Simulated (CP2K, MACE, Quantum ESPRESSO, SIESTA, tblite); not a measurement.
# Counterpoise by hand: Al(111) on Si(111), film 2.3 A thick (50 atoms), CP2K double zeta, PBE+D3(BJ)

The cell holds 50 atoms (32 Si, 14 Al and 4 H). Recipe: Al(111) slab, 2 repeats (2.3 Å between outer planes), strained in the plane by up to 2.3 % to a cell of 52 Å^2 of Si(111) (4 repeats); H on the bottom face; 14 Å of vacuum, lowest layers held; starting gap 2.4 Å. Of 4 lateral registries the lowest after a short relaxation was kept. Relaxed with the MACE-MP-0b2 potential. Lattice constants are starting values near those of PBE.

Calculated with CP2K 2026.2: PBE+D3(BJ); DZVP-UZH, GTH-PBE potentials, 450 Ry; k-points Γ. All runs use one cell and frozen positions; the face is 51.81 Å².

| run | free energy (eV) |
| --- | --- |
| whole cell | -4261.321 |
| lower part alone | -3473.177 |
| upper part alone | -779.338 |
| lower part, with the upper part's basis functions | -3473.326 |
| upper part, with the lower part's basis functions | -779.462 |

**Question.** Find the interaction energy per area with and without counterpoise, and the basis set superposition error of each part.

**Working.**

Uncorrected: -4261.321 − (-3473.177) − (-779.338) = -8.806 eV, or -170.0 meV/Å².

The added functions change the lower part by -3473.326 − (-3473.177) = -0.149 eV and the upper part by -779.462 − (-779.338) = -0.124 eV, both downwards, as a larger basis should.

Counterpoise: -4261.321 − (-3473.326) − (-779.462) = -8.533 eV, or -164.7 meV/Å².

A plane-wave run of the same three cells (Quantum ESPRESSO, PBE+D3(BJ); plane waves, SSSP efficiency, 60/480 Ry; k-points Γ), whose basis doesn't follow the atoms, gives -8.580 eV, or -165.6 meV/Å². The uncorrected value lies 4.4 meV/Å² from it and the corrected one 0.9, on the other side.

Limits: the two programs also differ in potentials, and the geometry isn't a DFT minimum.

Wall times in the study that this comes from, which may hold more runs than are used here, on shared hosts:

| program | run | level | formula | atoms | k-mesh | basis | hardware | runs | wall time |
| --- | --- | --- | --- | --- | --- | --- | --- | --- | --- |
| Quantum ESPRESSO's pw.x | SCF | PBE+D3(BJ) | Al7Si16H2; Si8H; Al | 14 to 50 | 1×1×1 | – | 4 MPI ranks of Arm Neoverse V2 | 7 | 2.5 to 4.8 min each |
| Quantum ESPRESSO's pw.x | SCF | PBE | Al7Si16H2; Si8H; Al | 14 to 50 | 1×1×1 | – | 4 MPI ranks of Arm Neoverse V2 | 7 | 2.6 to 5 min each |

[Hosts, paths, dates, database ids (printed as entryN), source tags and the programs' standing remarks are cut or masked in the printed files.]

[This study's Quantum ESPRESSO runs used version 7.5.]
